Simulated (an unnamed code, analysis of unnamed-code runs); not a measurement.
# Li5NbO5 (C2/m), nudged elastic band: V_Li hop (2.6 Å) (q = 0)

Wanted: path and barrier of a jump of Li in Li5NbO5 (C2/m) at charge 0. The case: V_Li hop (2.6 Å), in a cell of 88 host atoms with 1 Li taken out.

Calculated with the unnamed code; plane-wave PAW DFT, PBEsol; nudged elastic band between two relaxed defect structures.

### Step 1. Starting point

The cell holds 87 atoms: 39 Li, 8 Nb and 40 O. Its edges and angles: a = 10.448 Å, b = 10.448 Å, c = 11.553 Å, α = 107.3°, β = 107.3°, γ = 45.1°. It derives from Li5NbO5 (space group C2/m). Nearest the centre at fractional (0.250, 0.500, 0.499): Li36 at 1.29 Å, O17 at 1.54 Å, O32 at 1.54 Å, Li26 at 2.35 Å, Li11 at 2.37 Å, O7 at 2.49 Å, O42 at 2.51 Å, O41 at 2.60 Å.

The cell's shortest repeat is 8.0 Å.

### Step 2. Relaxation of the start point, charge 0

The ends come first: from an unrelaxed start the top is counted from too high an energy, and the barrier comes out too low. Small random displacements break the symmetry of the ideal sites, so that the defect can distort if it gains by it. The cell holds an odd number of electrons, so the run is spin-polarised with the moment held at 1 μB.

q0_M1.start/input.yaml

```yaml
crystal:
  lattice:
    - [9.64854378, -4.00795932, 0.00669279]
    - [9.64854378, 4.00795932, 0.00669279]
    - [-3.7205883, 0.0, 10.93780668]
  atoms:
    - { symbol: Li, position: [0.35558637, 0.35558637, 0.17163026] }
    - { symbol: Li, position: [0.0, 0.0, 0.25] }
    - { symbol: Li, position: [0.1547062, 0.1547062, 0.06894537] }
    - { symbol: Li, position: [0.14441363, 0.14441363, 0.32836974] }
    - { symbol: Nb, position: [0.0, 0.0, 0.0] }
    - { symbol: O, position: [0.42680537, 0.42680537, 0.08691874] }
    - { symbol: O, position: [0.42117347, 0.42117347, 0.34089219] }
    - { symbol: O, position: [0.25, 0.25, 0.0] }
    - { symbol: O, position: [0.07882653, 0.07882653, 0.15910781] }
    - { symbol: O, position: [0.07319463, 0.07319463, 0.41308126] }
    - { symbol: Li, position: [0.35558637, 0.35558637, 0.67163026] }
    - { symbol: Li, position: [0.3452938, 0.3452938, 0.93105463] }
    - { symbol: Li, position: [0.0, 0.0, 0.75] }
    - { symbol: Li, position: [0.1547062, 0.1547062, 0.56894537] }
    - { symbol: Li, position: [0.14441363, 0.14441363, 0.82836974] }
    - { symbol: Nb, position: [0.0, 0.0, 0.5] }
    - { symbol: O, position: [0.42680537, 0.42680537, 0.58691874] }
    - { symbol: O, position: [0.42117347, 0.42117347, 0.84089219] }
    - { symbol: O, position: [0.25, 0.25, 0.5] }
    - { symbol: O, position: [0.07882653, 0.07882653, 0.65910781] }
    - { symbol: O, position: [0.07319463, 0.07319463, 0.91308126] }
    - { symbol: Li, position: [0.35558637, 0.85558637, 0.17163026] }
    - { symbol: Li, position: [0.3452938, 0.8452938, 0.43105463] }
    - { symbol: Li, position: [0.0, 0.5, 0.25] }
    - { symbol: Li, position: [0.1547062, 0.6547062, 0.06894537] }
    - { symbol: Li, position: [0.14441363, 0.64441363, 0.32836974] }
    - { symbol: Nb, position: [0.0, 0.5, 0.0] }
    - { symbol: O, position: [0.42680537, 0.92680537, 0.08691874] }
    - { symbol: O, position: [0.42117347, 0.92117347, 0.34089219] }
    - { symbol: O, position: [0.25, 0.75, 0.0] }
    - { symbol: O, position: [0.07882653, 0.57882653, 0.15910781] }
    - { symbol: O, position: [0.07319463, 0.57319463, 0.41308126] }
    - { symbol: Li, position: [0.35558637, 0.85558637, 0.67163026] }
    - { symbol: Li, position: [0.3452938, 0.8452938, 0.93105463] }
    - { symbol: Li, position: [0.0, 0.5, 0.75] }
    - { symbol: Li, position: [0.1547062, 0.6547062, 0.56894537] }
    - { symbol: Li, position: [0.14441363, 0.64441363, 0.82836974] }
    - { symbol: Nb, position: [0.0, 0.5, 0.5] }
    - { symbol: O, position: [0.42680537, 0.92680537, 0.58691874] }
    - { symbol: O, position: [0.42117347, 0.92117347, 0.84089219] }
    - { symbol: O, position: [0.25, 0.75, 0.5] }
    - { symbol: O, position: [0.07882653, 0.57882653, 0.65910781] }
    - { symbol: O, position: [0.07319463, 0.57319463, 0.91308126] }
    - { symbol: Li, position: [0.85558637, 0.35558637, 0.17163026] }
    - { symbol: Li, position: [0.8452938, 0.3452938, 0.43105463] }
    - { symbol: Li, position: [0.5, 0.0, 0.25] }
    - { symbol: Li, position: [0.6547062, 0.1547062, 0.06894537] }
    - { symbol: Li, position: [0.64441363, 0.14441363, 0.32836974] }
    - { symbol: Nb, position: [0.5, 0.0, 0.0] }
    - { symbol: O, position: [0.92680537, 0.42680537, 0.08691874] }
    - { symbol: O, position: [0.92117347, 0.42117347, 0.34089219] }
    - { symbol: O, position: [0.75, 0.25, 0.0] }
    - { symbol: O, position: [0.57882653, 0.07882653, 0.15910781] }
    - { symbol: O, position: [0.57319463, 0.07319463, 0.41308126] }
    - { symbol: Li, position: [0.85558637, 0.35558637, 0.67163026] }
    - { symbol: Li, position: [0.8452938, 0.3452938, 0.93105463] }
    - { symbol: Li, position: [0.5, 0.0, 0.75] }
    - { symbol: Li, position: [0.6547062, 0.1547062, 0.56894537] }
    - { symbol: Li, position: [0.64441363, 0.14441363, 0.82836974] }
    - { symbol: Nb, position: [0.5, 0.0, 0.5] }
    - { symbol: O, position: [0.92680537, 0.42680537, 0.58691874] }
    - { symbol: O, position: [0.92117347, 0.42117347, 0.84089219] }
    - { symbol: O, position: [0.75, 0.25, 0.5] }
    - { symbol: O, position: [0.57882653, 0.07882653, 0.65910781] }
    - { symbol: O, position: [0.57319463, 0.07319463, 0.91308126] }
    - { symbol: Li, position: [0.85558637, 0.85558637, 0.17163026] }
    - { symbol: Li, position: [0.8452938, 0.8452938, 0.43105463] }
    - { symbol: Li, position: [0.5, 0.5, 0.25] }
    - { symbol: Li, position: [0.6547062, 0.6547062, 0.06894537] }
    - { symbol: Li, position: [0.64441363, 0.64441363, 0.32836974] }
    - { symbol: Nb, position: [0.5, 0.5, 0.0] }
    - { symbol: O, position: [0.92680537, 0.92680537, 0.08691874] }
    - { symbol: O, position: [0.92117347, 0.92117347, 0.34089219] }
    - { symbol: O, position: [0.75, 0.75, 0.0] }
    - { symbol: O, position: [0.57882653, 0.57882653, 0.15910781] }
    - { symbol: O, position: [0.57319463, 0.57319463, 0.41308126] }
    - { symbol: Li, position: [0.85558637, 0.85558637, 0.67163026] }
    - { symbol: Li, position: [0.8452938, 0.8452938, 0.93105463] }
    - { symbol: Li, position: [0.5, 0.5, 0.75] }
    - { symbol: Li, position: [0.6547062, 0.6547062, 0.56894537] }
    - { symbol: Li, position: [0.64441363, 0.64441363, 0.82836974] }
    - { symbol: Nb, position: [0.5, 0.5, 0.5] }
    - { symbol: O, position: [0.92680537, 0.92680537, 0.58691874] }
    - { symbol: O, position: [0.92117347, 0.92117347, 0.84089219] }
    - { symbol: O, position: [0.75, 0.75, 0.5] }
    - { symbol: O, position: [0.57882653, 0.57882653, 0.65910781] }
    - { symbol: O, position: [0.57319463, 0.57319463, 0.91308126] }
basis:
  ecutwfc: 420
  xc_grid: 2
hamiltonian:
  xc: pbesol
kpoints:
  mp_grid: { grid: [1, 1, 1], shift: [0.25, 0.25, 0.25] }
magnetization:
  spin_polarized: true
  initial_magnetization: 1
  spin_locking: { lock_magnetization: hard }
scf:
  occupations: { method: fixed }
  max_iter: 150
output:
  forces: true
relax:
  f_tol: 0.02
  max_steps: 70
  random_displacement: { amplitude: 0.03, seed: 6597 }
```

Run with:

```sh
dft run input.yaml --threads 32 --pin off --max-ram 84787MiB --backend cuda --events-out ev --progress --plain --runs-dir out --max-vram 78GiB
```

Numbers of over 12 decimals in the logs are rounded to 6 here.

The log of the run:

```text
[... repeated set-up lines and file paths are left out, and long positions are rounded to six places ...]
The last accepted step is kept in <dir> (removed where the run ends without a failure and the disk answers)
Engine: dft, aarch64-unknown-linux-gnu
Pseudopotentials: kind: paw
Pseudopotential: Li, paw, valence charge 3, recommended cutoff 420 eV (normal), Li.paw
Pseudopotential: Nb, paw, valence charge 13, recommended cutoff 420 eV (normal), Nb.paw
Pseudopotential: O, paw, valence charge 6, recommended cutoff 420 eV (normal), O.paw
Functional definition: PBEsol
  exchange = pbesol_x
  correlation = pbesol_c
[...]
Crystal: 87 atoms, lattice volume = 846.151 Å³
Basis set: ecut = 420 eV, 16581 PW (Γ), exchange–correlation on 144×144×160 points (8 copies of the dense FFT grid, shifted against one another)
Bands: 318, of which v1, the nominal top of the filled ones, is band 231 counted from 1 (230 counted from 0)
Symmetry: 1 space group operations
k-points: 1
Non-local potential: Li, projectors of the file, l = 0: 3, l = 1: 2, l = 2: 1
Non-local potential: Nb, projectors of the file, l = 0: 3, l = 1: 2, l = 2: 2, l = 3: 1
Non-local potential: O, projectors of the file, l = 0: 2, l = 1: 2, l = 2: 1
PAW form: soft (Blöchl's): semilocal exchange-correlation on the pseudo side does not see the compensation charge
PAW frozen core: Nb, regenerated for the run's functional, and the local potential with it (the file was generated under x = pbe(κ = 0.804, μ = 0.219515), c = pbe(β = 0.066725))
PAW frozen core: O, regenerated for the run's functional, and the local potential with it (the file was generated under x = pbe(κ = 0.804, μ = 0.219515), c = pbe(β = 0.066725))
PAW one-centre angular grid: Li, 110 points (default); XC on 64 Gauss nodes
PAW one-centre angular grid: Nb, 590 points (default); XC on 64 Gauss nodes
PAW one-centre angular grid: O, 110 points (default); XC on 64 Gauss nodes
Initial density: superposition of atomic densities (chi_scale 0.1, normalization cell, long waves kept (reshape's long-wave potential 0.19 eV rms))
Starting moments: Σ|m| = 1 μB on 87 of 87 sites
Initial wavefunctions: pseudopotential atomic-orbital guess
[...]
Functional: x = pbesol(κ = 0.804, μ = 0.123457), c = pbesol(β = 0.046)
SCF iter   1: F=—  HF=-66421.639153 eV  |F-HF|=—  |Δ(HF+E_count)|=         —  Δρ=3.63e-2 (↑3.36e-2 ↓3.63e-2)  dr2=5.59e1  dr2_m=3.08e-1  M=1.000 μB ∫|m|=1.042 μB  β_m=0.30  ethr=3.10e-3  ⟨swp⟩=4.0  Hψ=1732  notcnv=0  defer=162
preconditioner: auto → Resta (q_TF=auto, 2.466 Å⁻¹)  ε∞=3.7  [insulator: Δε(μ)=0.297 eV  Ē_g=13.822 eV  n_scr=206 (ndim 8)  ℏωp=22.8 eV  f_vac=0.000  ε∞_Penn≈3.7]
spin=Collinear: Resta preconditioning applied to the charge; magnetization (m = ρ↑ − ρ↓) channel mixes plain (no charge-response kernel on spin).
SCF iter   2: F=—  HF=-66412.668690 eV  |F-HF|=—  |Δ(HF+E_count)|=    8.97e0  Δρ=2.59e-2 (↑2.10e-2 ↓2.59e-2)  dr2=1.89e1  dr2_m=3.98e-1  M=1.000 μB ∫|m|=1.081 μB  β_m=0.42  ethr=3.10e-3  ⟨swp⟩=2.0  Hψ=850  notcnv=0  defer=164
[...]
SCF iter  19: F=-66409.221654 eV  HF=-66409.221654 eV  |F-HF|=1.21e-8  |Δ(HF+E_count)|=   3.32e-8  Δρ=2.01e-6 (↑1.31e-6 ↓2.01e-6)  dr2=9.73e-8  dr2_m=3.13e-9  M=1.000 μB ∫|m|=1.218 μB  ethr=1.70e-10  ⟨swp⟩=2.0  Hψ=888  notcnv=0
SCF 1 converged in 19 iterations: F = -66409.221654 eV  dr2 = 9.73e-8
  greatest PAW one-centre occupation: 1.000 electrons in one spin orbital (limit 2), on the Li atom at site 44 (counted from 0), in its partial waves of l = 0
relax step   1: F+E_penalty+E_count = -66409.22165436 eV  Δ(F+E_penalty+E_count) = +0.000e0 eV  max|allowed force component| = 1.979e0 eV/Å  Δτ_max = 0.0000 Å  (19 SCF iters, dr2 threshold 1.00e-5 eV, accepted)
[... the SCF cycles and remarks between the steps are left out from here to the last step ...]
relax step   2: F+E_penalty+E_count = -66409.82873522 eV  Δ(F+E_penalty+E_count) = -6.071e-1 eV  max|allowed force component| = 1.022e0 eV/Å  Δτ_max = 0.0861 Å  (31 SCF iters, dr2 threshold 1.00e-4 eV, accepted)
relax step   5: F+E_penalty+E_count = -66410.24276706 eV  Δ(F+E_penalty+E_count) = -5.099e-2 eV  max|allowed force component| = 4.009e-1 eV/Å  Δτ_max = 0.0763 Å  (10 SCF iters, dr2 threshold 1.00e-4 eV, accepted)
relax step   8: F+E_penalty+E_count = -66410.27342572 eV  Δ(F+E_penalty+E_count) = -6.382e-3 eV  max|allowed force component| = 2.036e-1 eV/Å  Δτ_max = 0.1000 Å  (11 SCF iters, dr2 threshold 9.79e-6 eV, accepted)
relax step  11: F+E_penalty+E_count = -66410.28566726 eV  Δ(F+E_penalty+E_count) = -3.312e-3 eV  max|allowed force component| = 3.914e-2 eV/Å  Δτ_max = 0.0268 Å  (8 SCF iters, dr2 threshold 1.61e-5 eV, accepted)
relax step  14: F+E_penalty+E_count = -66410.28791162 eV  Δ(F+E_penalty+E_count) = -8.828e-4 eV  max|allowed force component| = 2.726e-2 eV/Å  Δτ_max = 0.0183 Å  (13 SCF iters, accepted)
[...]
SCF 16 converged in 10 iterations: F = -66410.288399 eV  dr2 = 1.87e-8
[...]
relax step  17: F+E_penalty+E_count = -66410.28797655 eV  Δ(F+E_penalty+E_count) = +4.224e-4 eV  max|allowed force component| = 3.484e-2 eV/Å  Δτ_max = 0.0260 Å  (9 SCF iters, dr2 threshold 7.93e-7 eV, rejected (line search))
[...]
SCF 19 converged in 9 iterations: F = -66410.288549 eV  dr2 = 3.21e-9
[...]
- { symbol: O, position: [0.078345, 0.578716, 0.159540] }
    - { symbol: O, position: [0.054518, 0.588844, 0.412686] }
    - { symbol: Li, position: [0.353660, 0.853279, 0.669197] }
    - { symbol: Li, position: [0.342117, 0.846746, 0.931812] }
    - { symbol: Li, position: [-0.001200, 0.499770, 0.748450] }
    - { symbol: Li, position: [0.158699, 0.651632, 0.566146] }
    - { symbol: Li, position: [0.141627, 0.644214, 0.825579] }
    - { symbol: Nb, position: [0.012676, 0.491530, 0.497767] }
    - { symbol: O, position: [0.428194, 0.923761, 0.589355] }
    - { symbol: O, position: [0.419080, 0.923214, 0.842357] }
    - { symbol: O, position: [0.252433, 0.753329, 0.506119] }
    - { symbol: O, position: [0.084610, 0.576332, 0.656349] }
    - { symbol: O, position: [0.072262, 0.573356, 0.910905] }
    - { symbol: Li, position: [0.854730, 0.355693, 0.170892] }
    - { symbol: Li, position: [0.845007, 0.348442, 0.433796] }
    - { symbol: Li, position: [0.496284, 0.005026, 0.249018] }
    - { symbol: Li, position: [0.650428, 0.154264, 0.069461] }
    - { symbol: Li, position: [0.632781, 0.148694, 0.325636] }
    - { symbol: Nb, position: [0.509807, -0.011663, -0.001418] }
    - { symbol: O, position: [0.927406, 0.426981, 0.086271] }
    - { symbol: O, position: [0.924064, 0.420972, 0.340456] }
    - { symbol: O, position: [0.753743, 0.257795, 0.000674] }
    - { symbol: O, position: [0.577685, 0.079533, 0.159588] }
    - { symbol: O, position: [0.591445, 0.052700, 0.412165] }
    - { symbol: Li, position: [0.850802, 0.357100, 0.668763] }
    - { symbol: Li, position: [0.842907, 0.345781, 0.931639] }
    - { symbol: Li, position: [0.496587, 0.001516, 0.748746] }
    - { symbol: Li, position: [0.647069, 0.162932, 0.565414] }
    - { symbol: Li, position: [0.640948, 0.144820, 0.825355] }
    - { symbol: Nb, position: [0.509110, -0.004550, 0.497463] }
    - { symbol: O, position: [0.926809, 0.426106, 0.588828] }
    - { symbol: O, position: [0.921654, 0.420383, 0.841953] }
    - { symbol: O, position: [0.750869, 0.256160, 0.507283] }
    - { symbol: O, position: [0.576061, 0.084800, 0.656023] }
    - { symbol: O, position: [0.572618, 0.073050, 0.910904] }
    - { symbol: Li, position: [0.855294, 0.853419, 0.169494] }
    - { symbol: Li, position: [0.851134, 0.847449, 0.427753] }
    - { symbol: Li, position: [0.505418, 0.499906, 0.247954] }
    - { symbol: Li, position: [0.655529, 0.651277, 0.070551] }
    - { symbol: Li, position: [0.646482, 0.643734, 0.330293] }
    - { symbol: Nb, position: [0.487406, 0.511595, -0.000393] }
    - { symbol: O, position: [0.927419, 0.926394, 0.085558] }
    - { symbol: O, position: [0.922487, 0.922088, 0.339942] }
    - { symbol: O, position: [0.757824, 0.754802, 0.002746] }
    - { symbol: O, position: [0.579332, 0.578483, 0.160181] }
    - { symbol: O, position: [0.575071, 0.572680, 0.413427] }
    - { symbol: Li, position: [0.857615, 0.854685, 0.669778] }
    - { symbol: Li, position: [0.845680, 0.842609, 0.930664] }
    - { symbol: Li, position: [0.503071, 0.500562, 0.754382] }
    - { symbol: Li, position: [0.658210, 0.653504, 0.567409] }
    - { symbol: Li, position: [0.644765, 0.642479, 0.826564] }
    - { symbol: Nb, position: [0.485794, 0.506358, 0.490601] }
    - { symbol: O, position: [0.928288, 0.925827, 0.585301] }
    - { symbol: O, position: [0.921436, 0.920652, 0.840450] }
    - { symbol: O, position: [0.743731, 0.740984, 0.511803] }
    - { symbol: O, position: [0.579895, 0.582537, 0.659692] }
    - { symbol: O, position: [0.574416, 0.574008, 0.913147] }
```

It took 19 s on 1 × NVIDIA GB200 with 32 threads of Arm Neoverse V2, shared host; peak memory 1.6 GiB.

Step by step:

```
step  energy less that of the first step (eV)  largest force component (eV/Å)
   1                                   0.0000                          1.9788
   9                                  -1.0560                          0.2524
  17                                  -1.0663                          0.0348
  19                                  -1.0669                          0.0093
```

Relaxation step 17 was tried and not accepted.

The atoms that moved most (Å, from the sites as typed, ahead of the random displacement, the mean shift of all atoms taken out):

```
atom      dx      dy      dz  length
 O19  -0.227  -0.023   0.105   0.251
 O85  -0.195  -0.011   0.132   0.236
 O54  -0.022  -0.155  -0.007   0.157
 O32  -0.031   0.137  -0.001   0.141
Nb82  -0.044   0.082  -0.100   0.137
  O8   0.129  -0.012   0.042   0.136
 O17   0.106  -0.010   0.081   0.134
  O7   0.095   0.000  -0.074   0.120
```

Neighbours of Li36 at the end:

```
atom  distance (Å)
 O32         1.983
 O42         2.032
 O17         2.059
 O83         2.063
 O41         2.209
Li67         2.585
Li11         2.626
Li77         2.672
Li26         2.703
```

Numbers from this step:

| Item | Value |
| --- | --- |
| free energy | -66410.2885 eV |
| total moment | 1 μB |
| integral of the absolute spin density | 1.182 μB |
| spin contamination | 0.002842 |
| r.m.s. move of the farther half of the atoms | 0.05346 Å |
| largest move from the ideal geometry of this structure, a common shift of the far atoms taken out | 0.2497 Å |

The relaxation gained 1.067 eV and ended with a largest force component of 0.0093 eV/Å.

(Part 1 of 4 ends here.)

[Logs are printed without paths, hosts, clocks, repeated set-up lines and the standing remarks that a program may print on its own settings, such as how far it seeks lower states.]

[Hosts, paths, dates, database ids (printed as entryN), source tags and the programs' standing remarks are cut or masked in the printed files.]
